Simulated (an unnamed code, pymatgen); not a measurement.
**Indexing a powder pattern**

Radiation: X-rays of λ = 1.2398 Å. One phase. Its formula is Be3Si2. Its calculated density is 2.46 g/cm³.

Calculated pattern (pymatgen): kinematic powder X-ray diffraction, neutral independent atoms without anomalous dispersion, Lorentz-polarisation factor of an unpolarised beam without monochromator, isotropic B of 0.53 Å² (Si) and 0.55 Å² (Be). In this Laue class inequivalent planes fall at the same angle; a line is named by one strong member, which may differ between radiations. Listed are the 25 strongest lines between 5° and 90°.

| 2θ (°) | I |
| --- | --- |
| 14.249 | 19.8 |
| 22.903 | 47.3 |
| 27.077 | 100.0 |
| 37.051 | 95.7 |
| 40.227 | 59.0 |
| 42.885 | 7.2 |
| 43.689 | 7.6 |
| 46.791 | 5.3 |
| 49.165 | 15.7 |
| 49.890 | 4.7 |
| 55.834 | 25.5 |
| 59.487 | 3.0 |
| 60.883 | 15.1 |
| 63.375 | 3.8 |
| 64.603 | 7.2 |
| 65.331 | 11.8 |
| 65.936 | 1.8 |
| 71.030 | 22.1 |
| 73.114 | 8.0 |
| 74.263 | 8.3 |
| 78.908 | 3.5 |
| 80.140 | 1.7 |
| 81.258 | 4.3 |
| 86.906 | 4.4 |
| 89.222 | 4.0 |

Find the lattice, the cell and the symmetry.

A cell with hexagonal axes accounts for every line: 1/d² = 4(h² + hk + k²)/(3a²) + l²/c². Least squares over the listed lines gives 4/(3a²) = 0.102577 and 1/c² = 0.040032 Å⁻².

```
2θ (°)  1/d² obs  hkl  1/d² calc
14.249   0.04003  001    0.04003
22.903   0.10258  100    0.10258
27.077   0.14261  101    0.14261
37.051   0.26270  012    0.26271
40.227   0.30773  110    0.30773
42.885   0.34777  111    0.34776
43.689   0.36029  003    0.36029
46.791   0.41030  200    0.41031
49.165   0.45035  021    0.45034
49.890   0.46287  013    0.46287
55.834   0.57043  202    0.57044
59.487   0.64051  004    0.64052
60.883   0.66802  113    0.66802
63.375   0.71804  210    0.71804
64.603   0.74310  104    0.74309
65.331   0.75808  211    0.75807
65.936   0.77060  203    0.77060
71.030   0.87818  122    0.87817
73.114   0.92321  300    0.92320
74.263   0.94825  114    0.94825
78.908   1.05083  024    1.05083
80.140   1.07834  123    1.07833
81.258   1.10339  015    1.10339
86.906   1.23092  220    1.23093
89.222   1.28348  303    1.28349
```

Cell: a = 3.6053 Å, c = 4.9980 Å; volume 56.3 Å³.

In the true structure no condition holds for general hkl: the lattice is primitive. The space group sets no further condition on zones or rows. Absences alone leave P3, P-3, P312, P321, P3m1, P31m, P-31m, P-3m1, P6, P-6, P6/m, P622, P6mm, P-6m2, P-62m and P6/mmm; intensities must choose among them.

Z = ρV/(1.6605 M) = 2.46 × 56.3/(1.6605 × 83.21) = 1.00, so Z = 1.

The pattern was computed from this structure, Be3Si2, P-3m1 (no. 164):

```
site  atom    x    y       z
  2d    Si  1/3  2/3  0.1431
  1b    Be    0    0     1/2
  2d    Be  1/3  2/3  0.6047
```

The structure is made up (other elements in a known structure type) and was relaxed with DFT (PBEsol) in that symmetry; it need not be stable.

Run times and hardware (Be3Si2), all on 4 threads of Arm Neoverse V1, shared host:

| program | run | level | atoms | k-mesh | cutoff | wall time |
| --- | --- | --- | --- | --- | --- | --- |
| pymatgen | X-ray powder pattern | – | – | – | – | 1.4 s |
| unnamed code | cell relaxation | PBEsol | 5 | 9×9×6 | 420 eV | 10 s |

[Logs are printed without paths, hosts, clocks, repeated set-up lines and the standing remarks that a program may print on its own settings, such as how far it seeks lower states.]

[A formula made up here can match a known compound.]
